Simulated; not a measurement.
## linear Ti chain: one chain at several levels of theory

Wanted: the relaxed geometry and the open channels of the linear Ti chain, by several methods.

Main program and level: unnamed code; DFT PBE, plane waves, PAW; relaxation of a chain's period, in the first sound run; inputs show where later runs differ.

## Step 1: Set-up

The cell holds 1 atom: 1 Ti. Its edges and angles: a = 7.500 Å, b = 7.500 Å, c = 2.976 Å, α = 90.0°, β = 90.0°, γ = 90.0°. Vacuum lies along a and b. The structure's axis is c.

As a file:

```cif
data_structure
_symmetry_space_group_name_H-M 'P 1'
_symmetry_Int_Tables_number 1
_cell_length_a 7.5000
_cell_length_b 7.5000
_cell_length_c 2.9760
_cell_angle_alpha 90.000
_cell_angle_beta 90.000
_cell_angle_gamma 90.000
_cell_volume 167.40
loop_
_atom_site_label
_atom_site_type_symbol
_atom_site_fract_x
_atom_site_fract_y
_atom_site_fract_z
_atom_site_occupancy
Ti1 Ti 0.50000 0.50000 0.00000 1
```

## Step 2: Relaxing the period, level PBE, cutoff 420 eV

Band widths follow the bond lengths, so the chain is relaxed first. The atoms and the third cell vector are free; the box across stays fixed as vacuum. Moments are seeded so that a magnetic state can form if it lies lower. A Fermi-Dirac smearing is set since the result may be a metal. The pressure printed is a third of the stress's trace over the whole box, vacuum included; only the stress along the axis is relaxed.

Input file input.yaml:

```yaml
crystal:
  lattice:
    - [7.5, 0.0, 0.0]
    - [0.0, 7.5, 0.0]
    - [0.0, 0.0, 2.976]
  atoms:
    - { symbol: Ti, position: [0.5, 0.5, 0.0], spin: 2.0 }
magnetization:
  spin_polarized: true
kpoints:
  mp_grid: { grid: [1, 1, 27] }
scf:
  occupations: { method: fermi_dirac, width: 0.05 }
hamiltonian:
  xc: pbe
relax:
  cell: { fix: [a, b, alpha, beta, gamma] }
  max_steps: 60
```

Launch:

```bash
> dft run input.yaml --threads 4 --pin off --max-ram 8192MiB --backend cpu --events-out ev --progress --plain --runs-dir out
```

Numbers of over 12 decimals in the logs are rounded to 6 here.

What it wrote:

```text
Engine: dft, aarch64-unknown-linux-gnu
Pseudopotentials: kind: paw
Pseudopotential: Ti, paw, valence charge 12, recommended cutoff 420 eV (normal), Ti.paw
Functional definition: PBE
  parameter kappa = 0.804
  parameter beta = 0.066725
  exchange = pbe_x(kappa = kappa, mu = beta*pi^2/3)
  correlation = pbe_c(beta = beta)
Crystal: 1 atoms, lattice volume = 167.400 Å³
Basis set: ecut = 420 eV, 3265 PW (Γ), exchange–correlation on 108×108×40 points (8 copies of the dense FFT grid, shifted against one another)
Bands: 11, of which v1, the nominal top of the filled ones, is band 6 counted from 1 (5 counted from 0)
Symmetry: 16 space group operations
Space group: P4/mmm (ITA 123), of the structure as read, at distance tolerance 5.5e-5 Å
Magnetic group: BNS 123.339 (UNI 999), of the structure as read, at distance tolerance 5.5e-5 Å
k-points: 14 of 27
Non-local potential: Ti, projectors of the file, l = 0: 3, l = 1: 2, l = 2: 3, l = 3: 1
PAW form: soft (Blöchl's): semilocal exchange-correlation on the pseudo side does not see the compensation charge
PAW one-centre angular grid: Ti, 590 points (default); XC on 64 Gauss nodes
Initial density: superposition of atomic densities (neutral atoms: chi_scale 0, normalization atom)
Starting moments: Σ|m| = 2 μB on 1 of 1 site
Initial wavefunctions: pseudopotential atomic-orbital guess
Functional: x = pbe(κ = 0.804, μ = 0.219515), c = pbe(β = 0.066725)
SCF iter   1: F=—  HF=-2495.525789 eV  |F-HF|=—  |Δ(HF+E_count)|=         —  Δρ=1.30e-2 (↑1.30e-2 ↓5.84e-3)  dr2=9.66e-1  dr2_m=5.42e-2  M=2.582 μB ∫|m|=2.582 μB  β_m=0.30  ethr=3.10e-3  ⟨swp⟩=5.2  Hψ=1763  notcnv=0
Mixer restart at iter 1: flushing history
preconditioner: auto → LDOS  [metal: Δε(μ)=0.029 eV  Ē_g=2.230 eV  σ=0.050 eV  W_gap=0.15  n_scr=12 (ndim 8)  ℏωp=5.7 eV  f_vac=0.556  D(μ)=5.02/eV (n_scr^D=30)]
spin=Collinear: LDOS preconditioning applied to the charge; magnetization (m = ρ↑ − ρ↓) channel mixes plain (no charge-response kernel on spin).
SCF iter   2: F=—  HF=-2495.616931 eV  |F-HF|=—  |Δ(HF+E_count)|=   9.11e-2  Δρ=8.38e-3 (↑8.38e-3 ↓4.00e-3)  dr2=4.26e-1  dr2_m=2.75e-2  M=2.668 μB ∫|m|=2.668 μB  β_m=0.57  ethr=3.10e-3  ⟨swp⟩=2.2  Hψ=652  notcnv=0
SCF iter   3: F=—  HF=-2495.804723 eV  |F-HF|=—  |Δ(HF+E_count)|=   1.88e-1  Δρ=2.14e-3 (↑2.14e-3 ↓1.30e-3)  dr2=9.65e-3  dr2_m=1.90e-3  M=2.823 μB ∫|m|=2.823 μB  β_m=0.76  ethr=3.10e-3  ⟨swp⟩=2.3  Hψ=580  notcnv=0
SCF iter   4: F=—  HF=-2495.961917 eV  |F-HF|=—  |Δ(HF+E_count)|=         —  Δρ=1.27e-2 (↑1.27e-2 ↓5.03e-4)  dr2=6.31e-2  dr2_m=6.22e-2  M=2.872 μB ∫|m|=2.872 μB  β_m=1.00  ethr=8.04e-5  ⟨swp⟩=2.6  Hψ=667  notcnv=0
Mixer restart at iter 4: flushing history
SCF iter   5: F=—  HF=-2495.877701 eV  |F-HF|=—  |Δ(HF+E_count)|=   8.42e-2  Δρ=1.44e-3 (↑1.44e-3 ↓4.51e-4)  dr2=3.12e-3  dr2_m=1.08e-3  M=2.883 μB ∫|m|=2.883 μB  β_m=0.76  ethr=4.17e-4  ⟨swp⟩=2.0  Hψ=601  notcnv=0
SCF iter   6: F=—  HF=-2495.880997 eV  |F-HF|=—  |Δ(HF+E_count)|=   3.30e-3  Δρ=7.09e-4 (↑7.09e-4 ↓2.15e-4)  dr2=5.15e-4  dr2_m=2.46e-4  M=2.883 μB ∫|m|=2.883 μB  β_m=0.88  ethr=2.60e-5  ⟨swp⟩=2.5  Hψ=662  notcnv=0  defer=3
SCF iter   7: F=—  HF=-2495.882278 eV  |F-HF|=—  |Δ(HF+E_count)|=   1.28e-3  Δρ=1.95e-4 (↑1.95e-4 ↓8.32e-5)  dr2=5.70e-5  dr2_m=1.79e-5  M=2.884 μB ∫|m|=2.884 μB  β_m=0.89  ethr=4.29e-6  ⟨swp⟩=2.0  Hψ=543  notcnv=0  defer=3
SCF iter   8: F=—  HF=-2495.882331 eV  |F-HF|=—  |Δ(HF+E_count)|=   5.29e-5  Δρ=4.54e-5 (↑4.54e-5 ↓2.31e-5)  dr2=2.16e-6  dr2_m=1.36e-6  M=2.884 μB ∫|m|=2.884 μB  β_m=0.92  ethr=4.75e-7  ⟨swp⟩=2.0  Hψ=480  notcnv=0  defer=3
SCF iter   9: F=—  HF=-2495.882332 eV  |F-HF|=—  |Δ(HF+E_count)|=   1.44e-6  Δρ=1.18e-5 (↑1.18e-5 ↓4.46e-6)  dr2=1.29e-7  dr2_m=7.42e-8  M=2.884 μB ∫|m|=2.884 μB  β_m=0.90  ethr=1.80e-8  ⟨swp⟩=2.0  Hψ=483  notcnv=0  defer=3
SCF iter  10: F=—  HF=-2495.882333 eV  |F-HF|=—  |Δ(HF+E_count)|=   1.72e-7  Δρ=1.96e-6 (↑1.90e-6 ↓1.96e-6)  dr2=1.18e-8  dr2_m=3.16e-9  M=2.884 μB ∫|m|=2.884 μB  β_m=0.95  ethr=1.08e-9  ⟨swp⟩=2.1  Hψ=447  notcnv=0  defer=3
SCF iter  11: F=-2495.882333 eV  HF=-2495.882333 eV  |F-HF|=1.42e-9  |Δ(HF+E_count)|=   1.64e-8  Δρ=7.72e-7 (↑7.72e-7 ↓5.84e-7)  dr2=2.34e-10  dr2_m=6.43e-10  M=2.884 μB ∫|m|=2.884 μB  ethr=9.87e-11  ⟨swp⟩=1.8  Hψ=969  notcnv=0
SCF 1 converged in 11 iterations: F = -2495.882333 eV  dr2 = 2.34e-10
  greatest PAW one-centre occupation: 0.999 electrons in one spin orbital (limit 2), on the Ti atom at site 0 (counted from 0), in its partial waves of l = 0
relax step   1: F+E_penalty+E_count = -2495.88233256 eV  Δ(F+E_penalty+E_count) = +0.000e0 eV  max|allowed force component| = 0.000e0 eV/Å  Δτ_max = 0.0000 Å  P = -0.729 GPa  Ω = 167.400 Å³  fix = [a, b, alpha, beta, gamma]  reactions: a -0.325, b -0.325 GPa  (11 SCF iters, dr2 threshold 1.00e-7 eV, accepted)
Crystal: 1 atoms, lattice volume = 163.060 Å³
Basis set: ecut = 420 eV, 3185 PW (Γ), exchange–correlation on 108×108×40 points (8 copies of the dense FFT grid, shifted against one another)
Initial density: handed on by an earlier stage of this run
Starting moments: Σ|m| = 2 μB on 1 of 1 site; this step starts from the density that it was given
Initial wavefunctions: those handed on with the density
iter 1 solved again at ethr=2.24e-5 eV; its pass at ethr=3.10e-3 eV (dr2=2.68e-3 eV) is discarded
SCF iter   1: F=—  HF=-2495.917965 eV  |F-HF|=—  |Δ(HF+E_count)|=         —  Δρ=1.15e-3 (↑1.15e-3 ↓4.03e-4)  dr2=2.84e-3  dr2_m=5.75e-4  M=2.883 μB ∫|m|=2.883 μB  β_m=0.65  ethr=2.24e-5  ⟨swp⟩=1.2  Hψ=2192  notcnv=0
preconditioner: auto → LDOS  [metal: Δε(μ)=0.030 eV  Ē_g=2.605 eV  σ=0.050 eV  W_gap=0.15  n_scr=8 (ndim 8)  ℏωp=5.8 eV  f_vac=0.583  D(μ)=2.59/eV (n_scr^D=12)]
spin=Collinear: LDOS preconditioning applied to the charge; magnetization (m = ρ↑ − ρ↓) channel mixes plain (no charge-response kernel on spin).
SCF iter   2: F=—  HF=-2495.918595 eV  |F-HF|=—  |Δ(HF+E_count)|=   6.31e-4  Δρ=4.29e-4 (↑4.29e-4 ↓1.35e-4)  dr2=3.53e-4  dr2_m=7.96e-5  M=2.888 μB ∫|m|=2.888 μB  β_m=0.61  ethr=2.24e-5  ⟨swp⟩=2.1  Hψ=383  notcnv=0
SCF iter   3: F=—  HF=-2495.918731 eV  |F-HF|=—  |Δ(HF+E_count)|=   1.36e-4  Δρ=1.08e-4 (↑1.08e-4 ↓8.33e-5)  dr2=2.06e-5  dr2_m=4.91e-6  M=2.890 μB ∫|m|=2.890 μB  β_m=0.70  ethr=2.94e-6  ⟨swp⟩=2.3  Hψ=454  notcnv=0
SCF iter   4: F=—  HF=-2495.918790 eV  |F-HF|=—  |Δ(HF+E_count)|=   5.88e-5  Δρ=4.47e-5 (↑4.47e-5 ↓2.76e-5)  dr2=3.44e-6  dr2_m=8.60e-7  M=2.890 μB ∫|m|=2.890 μB  β_m=0.85  ethr=1.72e-7  ⟨swp⟩=2.0  Hψ=394  notcnv=0
[...]
SCF iter  58: F=—  HF=-2495.966007 eV  |F-HF|=—  |Δ(HF+E_count)|=   8.55e-3  Δρ=3.90e-4 (↑3.90e-4 ↓2.40e-4)  dr2=4.03e-5  dr2_m=1.32e-4  M=2.934 μB ∫|m|=2.934 μB  ethr=9.48e-7  ⟨swp⟩=1.0  Hψ=2107  notcnv=0
SCF iter  59: F=—  HF=-2495.967110 eV  |F-HF|=—  |Δ(HF+E_count)|=   1.10e-3  Δρ=2.37e-5 (↑2.37e-5 ↓1.12e-5)  dr2=1.10e-6  dr2_m=9.23e-8  M=2.939 μB ∫|m|=2.939 μB  ethr=3.36e-7  ⟨swp⟩=1.0  Hψ=901  notcnv=0
SCF iter  60: F=-2495.967110 eV  HF=-2495.967110 eV  |F-HF|=1.62e-8  |Δ(HF+E_count)|=   4.95e-8  Δρ=3.80e-6 (↑3.80e-6 ↓2.18e-6)  dr2=2.24e-8  dr2_m=2.53e-9  M=2.939 μB ∫|m|=2.939 μB  ethr=8.33e-10  ⟨swp⟩=2.5  Hψ=1111  notcnv=0
SCF iter  61: F=-2495.967110 eV  HF=-2495.967110 eV  |F-HF|=1.62e-8  |Δ(HF+E_count)|=  2.00e-11  Δρ=3.80e-6 (↑3.80e-6 ↓2.18e-6)  dr2=2.24e-8  dr2_m=2.53e-9  M=2.939 μB ∫|m|=2.939 μB  ethr=1.86e-10  ⟨swp⟩=2.0  Hψ=1125  notcnv=0
SCF 3 converged in 61 iterations: F = -2495.967110 eV  dr2 = 2.24e-8
relax step   3: F+E_penalty+E_count = -2495.96710983 eV  Δ(F+E_penalty+E_count) = -4.831e-2 eV  max|allowed force component| = 0.000e0 eV/Å  Δτ_max = 0.0000 Å  P = -0.539 GPa  Ω = 154.899 Å³  energy of the carried Pulay correction = +1.853e-4 eV  fix = [a, b, alpha, beta, gamma]  reactions: a -0.282, b -0.282 GPa  (61 SCF iters, dr2 threshold 1.00e-7 eV, accepted)
[...]
relax step   4: F+E_penalty+E_count = -2495.99069147 eV  Δ(F+E_penalty+E_count) = -2.358e-2 eV  max|allowed force component| = 0.000e0 eV/Å  Δτ_max = 0.0000 Å  P = -0.088 GPa  Ω = 146.738 Å³  energy of the carried Pulay correction = +3.185e-4 eV  fix = [a, b, alpha, beta, gamma]  reactions: a -0.273, b -0.273 GPa  (8 SCF iters, dr2 threshold 1.00e-7 eV, accepted)
[...]
relax step   5: F+E_penalty+E_count = -2495.99168449 eV  Δ(F+E_penalty+E_count) = -9.930e-4 eV  max|allowed force component| = 0.000e0 eV/Å  Δτ_max = 0.0000 Å  P = -0.209 GPa  Ω = 148.459 Å³  energy of the carried Pulay correction = +2.895e-4 eV  fix = [a, b, alpha, beta, gamma]  reactions: a -0.273, b -0.273 GPa  (6 SCF iters, dr2 threshold 1.00e-7 eV, accepted)
[...]
relax step   6: F+E_penalty+E_count = -2495.99179666 eV  Δ(F+E_penalty+E_count) = -1.122e-4 eV  max|allowed force component| = 0.000e0 eV/Å  Δτ_max = 0.0000 Å  P = -0.177 GPa  Ω = 147.979 Å³  energy of the carried Pulay correction = +2.976e-4 eV  fix = [a, b, alpha, beta, gamma]  reactions: a -0.273, b -0.273 GPa  (6 SCF iters, dr2 threshold 1.71e-8 eV, accepted)
Basis set: ecut = 420 eV, 2913 PW (Γ), exchange–correlation on 108×108×36 points (8 copies of the dense FFT grid, shifted against one another)
Initial wavefunctions: pseudopotential atomic-orbital guess (no wavefunctions were taken with the density)
iter 1 solved again at ethr=1.27e-7 eV; its pass at ethr=3.10e-3 eV (dr2=1.52e-5 eV) is discarded
SCF iter   1: F=—  HF=-2495.991361 eV  |F-HF|=—  |Δ(HF+E_count)|=         —  Δρ=4.00e-5 (↑3.90e-5 ↓4.00e-5)  dr2=2.02e-6  dr2_m=3.36e-7  M=3.022 μB ∫|m|=3.022 μB  β_m=0.65  ethr=1.27e-7  ⟨swp⟩=2.9  Hψ=2723  notcnv=0
preconditioner: auto → LDOS  [metal: Δε(μ)=0.060 eV  Ē_g=2.881 eV  σ=0.050 eV  W_gap=0.28  n_scr=8 (ndim 8)  ℏωp=6.1 eV  f_vac=0.590  D(μ)=2.37/eV (n_scr^D=12)]
spin=Collinear: LDOS preconditioning applied to the charge; magnetization (m = ρ↑ − ρ↓) channel mixes plain (no charge-response kernel on spin).
SCF iter   2: F=—  HF=-2495.991363 eV  |F-HF|=—  |Δ(HF+E_count)|=   1.69e-6  Δρ=1.92e-5 (↑1.92e-5 ↓1.54e-5)  dr2=1.14e-6  dr2_m=4.91e-8  M=3.023 μB ∫|m|=3.023 μB  β_m=0.54  ethr=1.69e-8  ⟨swp⟩=3.0  Hψ=501  notcnv=0
SCF iter   3: F=—  HF=-2495.991363 eV  |F-HF|=—  |Δ(HF+E_count)|=   5.52e-8  Δρ=7.41e-6 (↑3.91e-6 ↓7.41e-6)  dr2=1.26e-7  dr2_m=1.56e-8  M=3.023 μB ∫|m|=3.023 μB  β_m=0.64  ethr=9.54e-9  ⟨swp⟩=1.5  Hψ=341  notcnv=0
SCF iter   4: F=—  HF=-2495.991363 eV  |F-HF|=—  |Δ(HF+E_count)|=   6.59e-8  Δρ=2.64e-6 (↑1.52e-6 ↓2.64e-6)  dr2=1.23e-8  dr2_m=3.80e-9  M=3.023 μB ∫|m|=3.023 μB  β_m=0.79  ethr=1.05e-9  ⟨swp⟩=1.8  Hψ=366  notcnv=0
SCF iter   5: F=—  HF=-2495.991363 eV  |F-HF|=—  |Δ(HF+E_count)|=   2.27e-8  Δρ=5.08e-7 (↑5.08e-7 ↓3.51e-7)  dr2=4.47e-10  dr2_m=1.39e-10  M=3.023 μB ∫|m|=3.023 μB  β_m=0.77  ethr=1.02e-10  ⟨swp⟩=2.5  Hψ=477  notcnv=0
SCF iter   6: F=—  HF=-2495.991363 eV  |F-HF|=—  |Δ(HF+E_count)|=  1.59e-10  Δρ=1.36e-7 (↑1.28e-7 ↓1.36e-7)  dr2=1.20e-11  dr2_m=1.97e-11  M=3.023 μB ∫|m|=3.023 μB  β_m=0.86  ethr=3.72e-12  ⟨swp⟩=2.5  Hψ=444  notcnv=0
SCF iter   7: F=—  HF=-2495.991363 eV  |F-HF|=—  |Δ(HF+E_count)|=  1.11e-10  Δρ=4.63e-8 (↑4.63e-8 ↓2.92e-8)  dr2=8.20e-12  dr2_m=2.85e-13  M=3.023 μB ∫|m|=3.023 μB  β_m=0.60  ethr=1.00e-12  ⟨swp⟩=2.2  Hψ=423  notcnv=0
SCF iter   8: F=-2495.991363 eV  HF=-2495.991363 eV  |F-HF|=1.36e-12  |Δ(HF+E_count)|=  9.09e-13  Δρ=1.05e-8 (↑1.05e-8 ↓4.65e-9)  dr2=1.25e-13  dr2_m=4.79e-14  M=3.023 μB ∫|m|=3.023 μB  ethr=1.00e-12  ⟨swp⟩=3.5  Hψ=1124  notcnv=0
SCF 7 converged in 8 iterations: F = -2495.991363 eV  dr2 = 1.25e-13
relax step   7: F+E_penalty+E_count = -2495.99136311 eV  Δ(F+E_penalty+E_count) = +4.336e-4 eV  max|allowed force component| = 0.000e0 eV/Å  Δτ_max = 0.0000 Å  P = -0.176 GPa  Ω = 147.979 Å³  fix = [a, b, alpha, beta, gamma]  reactions: a -0.272, b -0.272 GPa  stress off target by 1.61e-2 GPa on what of the cell is left free  SCF on the basis re-selected at this cell (its energy is not comparable with the rows above)  (8 SCF iters)
basis re-selected at this cell: Δ(F+E_penalty+E_count) = +4.336e-4 eV, ΔP = +0.001 GPa vs the last step (what re-selecting the basis moved, of the pressure what is left beyond the Pulay correction that the steps carried, after the strain that the cell walked since its last selection, with what the two solves' SCF thresholds leave and, on support functions, any second-order correction that the steps lacked; it is no measure of the basis error at this ecutwfc). The dense FFT grid was sized anew with the basis: this SCF ran on 54×54×18 points, the steps before it on 54×54×20, so part of this shift can come from that change (see relax.cell in the input reference). [rest of the remark cut]
SCF converged after 8 iterations
Magnetization: 3.0228 μB (7.5114 up, 4.4886 down)
Absolute magnetization: 3.0228 μB (∫|ρ↑−ρ↓|)
Spin contamination: 0.0015 ħ² per cell (⟨S²⟩ above its minimum at these occupations)
Per-site moments (μB) at R_I (Å): [(1.941066, 1.085181)]
Free energy (F): -2495.991363 eV
Harris-Foulkes:  -2495.991363 eV  (|F-HF|=1.36e-12)
Internal energy: -2495.971189 eV  (E = F + TS)
E sigma→0 (E₀):  -2495.981276 eV
Entropy (-TS):   -0.020174 eV (-20.174 meV/atom)
Fermi energy:    -1.249620 eV
--- Per-component energies (eV) ---
  E_band       = -331.329298
  E_kinetic    = 271.121644
  E_local      = -2352.243442  (includes V_loc(G=0)·N_el)
  E_nonlocal   = 14.179487
  E_hartree    = 1014.136920
  E_xc         = -94.013630
  E_vxc        = -117.277765  (∫ρ·V_xc dr)
  E_paw        = -1050.560963  (= ΣΔE_a)
  E_vpaw       = -175.383200  (= ΣTr[D̂ρ^β])
  E_aug_tail   = 0.000121  (compensation charges beyond the density's cutoff)
  E_ewald      = -298.591326
  E_smearing   = -0.020174  (= −TS)
  E_closure    = 0.000000  (closes the sum)
  Σ components = -2495.991363   (vs F -2495.991363, Δ=0.00e0)
--- Forces (eV/Å), atoms counted from 1 ---
  atom   1  Ti     0.00000000     0.00000000     0.00000000
  max |Σ_I F_I| component: 1.01e-28 eV/Å
--- Stress (GPa, compression-positive) ---
       -0.272087       0.000000       0.000000
        0.000000      -0.272087       0.000000
        0.000000       0.000000       0.016128
  P = ⅓ Tr σ = -0.1760 GPa (-1.760 kbar)
--- Relaxed structure (6 steps of the walk, 6 accepted, 1 SCFs on fresh bases) ---
  F+E_penalty+E_count = -2495.99136311 eV   max|allowed force component| = 0.000e0 eV/Å   (the final SCF, on the basis selected at the relaxed cell)
  cell:  # Å, volume = 147.9792 Å³
    - [7.5, 0.0, 0.0]
    - [0.0, 7.5, 0.0]
    - [0.0, 0.0, 2.630742]
  atoms:
    - { symbol: Ti, position: [0.5, 0.5, 0.0] }
```

Run time: 12 s. Hardware: 4 threads of Arm Neoverse V2, shared host; peak memory 0.46 GiB; 43 s of CPU time.

The steps of the relaxation:

```csv
step,energy less that of the first step (eV),largest force component (eV/Å),pressure (GPa),volume (Å³)
1,0.0000,0.0000,-0.73,167.40
2,-0.0365,0.0000,-0.60,163.06
3,-0.0848,0.0000,-0.54,154.90
4,-0.1084,0.0000,-0.09,146.74
5,-0.1094,0.0000,-0.21,148.46
6,-0.1095,0.0000,-0.18,147.98
7*,-0.1090,0.0000,-0.18,147.98
```

Relaxation steps marked * repeat the geometry before them on a plane-wave basis chosen anew for their cell, so energy and pressure can jump there.

```csv
cell as run,before,after,change
c (Å),2.976,2.631,-11.6 %
```

Final coordinates:

```xyz
1
Lattice="7.5000 0.0000 0.0000 0.0000 7.5000 0.0000 0.0000 0.0000 2.6307" Properties=species:S:1:pos:R:3
Ti    3.7500    3.7500    0.0000
```

Numbers from this step:

- energy at zero smearing: -2495.9813 eV
- total moment: 3.023 μB
- absolute moment: 3.023 μB
- cell length along the wire: 2.631 Å

Site moment by atom:

```csv
atom,site moment (μB)
Ti1,1.94
```

The cell's length comes to 2.631 Å with an absolute moment of 3.02 μB a cell.

[end of part 1 of 4]

[Logs are printed without paths, hosts, clocks, repeated set-up lines and the standing remarks that a program may print on its own settings, such as how far it seeks lower states.]

[Hosts, paths, dates, database ids (printed as entryN), source tags and the programs' standing remarks are cut or masked in the printed files.]
